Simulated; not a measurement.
```
! title: NiTe2 monolayer (1T): from the cell to its phonons
! method: DFT PBEsol, scalar-relativistic, plane waves, PAW
! program: unnamed code
! settings of one run: cutoff 420 eV, 15×15×1 k-mesh, 3×3×1 q-mesh, Methfessel-Paxton occupations, smearing width 0.15 eV
! cost: 2 runs, 7.7 min in all on 8 threads of Arm Neoverse V1, shared host (the runs of this entry)
! notes: This run has no spin polarisation, although Ni can carry a moment. Values taken over the cell’s volume include its vacuum. The program’s warnings: symmetry narrowed by fft grid. With no gap, or one that is small against the smearing, the frequencies hang on the k mesh and the smearing, most of all near Kohn anomalies. The phonon runs are without spin polarisation, although Ni often carries a moment. In a sheet or slab the interpolated bending branch near Γ is rough, since the rotational sum rule isn’t imposed. Spin-orbit coupling is left out, which can matter for the heavy elements here. [rest of the remark cut]
! space group (within 0.01 Å): P-3m1
! area per atom: 3.90 Å²
! electronic character: no gap on this mesh
! highest optical mode at the zone centre (no LO-TO term): 243 cm⁻¹
! lowest optical zone-centre mode: 108 cm⁻¹
! lowest mode on the q mesh (acoustic modes at Γ apart): 43.5 cm⁻¹
! highest frequency on the path or at a solved wavevector: 244 cm⁻¹
! zero-point energy per atom: 25.3 meV
! heat capacity at 300 K: 23.8 J/(mol atoms K)
! vibrational entropy at 300 K: 40.6 J/(mol atoms K)
! imaginary modes on the 3×3×1 q mesh: none
CELL_PARAMETERS angstrom
3.67598 0.00000 0.00000
-1.83799 3.18350 0.00000
0.00000 0.00000 30.42400
ATOMIC_POSITIONS crystal
Ni 0.00000 0.00000 0.32869
Te 0.33333 0.66667 0.37426
Te 0.66667 0.33333 0.28312
```

[Logs are printed without paths, hosts, clocks, repeated set-up lines and the standing remarks that a program may print on its own settings, such as how far it seeks lower states.]

[Hosts, paths, dates, database ids (printed as entryN), source tags and the programs' standing remarks are cut or masked in the printed files.]
